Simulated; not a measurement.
Entries from a set of simulations; values are calculated unless marked as measured. Some values are withheld and marked by numbers in brackets.

**The 2H-MoSe2 bilayer (2H stacking) under a gate**

The cell holds 6 atoms: 4 Se and 2 Mo. Its edges and angles: a = 3.246 Å, b = 3.246 Å, c = 49.872 Å, α = 90.0°, β = 90.0°, γ = 120.0°. Regions: layer 1: 2H-MoSe2, 3 atoms (2 Se and 1 Mo); layer 2: 2H-MoSe2, 3 atoms (2 Se and 1 Mo). Vacuum lies along c.

```xyz
6
Lattice="3.2462 0.0000 0.0000 -1.6231 2.8113 0.0000 0.0000 0.0000 49.8721" Properties=species:S:1:pos:R:3
Se    0.0000    1.8742   20.1000
Mo    0.0000    0.0000   21.7547
Se    0.0000    1.8742   23.4134
Se    0.0000    0.0000   26.4587
Mo    0.0000    1.8742   28.1174
Se    0.0000    0.0000   29.7721
```

- method: plane-wave DFT, LDA, built-in PAW (and 2 further levels or steps)
- program: unnamed code
- settings of one run: cutoff 420 eV, 48×48×1 k-mesh, Fermi-Dirac occupations, smearing width 0.02585 eV, 2 layers, stack 2H-MoSe2 bilayer (2H stacking), gates one, above, added electrons 0, PAW set soft 2, distance from the layer to a gate 6 Å
- cost: 12 runs, 54 min in all on 4 threads of Arm Neoverse V1, shared host (the runs of this entry)
- notes: The program’s warnings: xc potential rough in thin density. Spin-orbit coupling is left out, which matters for the bands of elements this heavy.
- gap with uncharged gates: [1]
- gate voltage at 10×10¹³ holes per cm²: -9.81 V
- gate voltage at 10×10¹³ electrons per cm²: +9.05 V
- total capacitance near 6.5×10¹³ holes per cm²: 1.73 µF/cm²

Fill in the bracketed values.

[1] gap with uncharged gates (2H-MoSe2 bilayer, 2H (AA')): 1.10 eV. Plates 6 Å apart would give 1.48 µF/cm² in vacuum; the computed total runs from 1.1 to 1.93 µF/cm². A value over that of the plates means that the screening charge has its centre outside the outer atoms; a low density of states works the other way.

[Logs are printed without paths, hosts, clocks, repeated set-up lines and the standing remarks that a program may print on its own settings, such as how far it seeks lower states.]

[Hosts, paths, dates, database ids (printed as entryN), source tags and the programs' standing remarks are cut or masked in the printed files.]

[Maps of the electrostatic potential energy from the program leave out the sawtooth potential of an applied field or a dipole correction, so their vacuum need not be flat; planar profiles and work functions include it.]
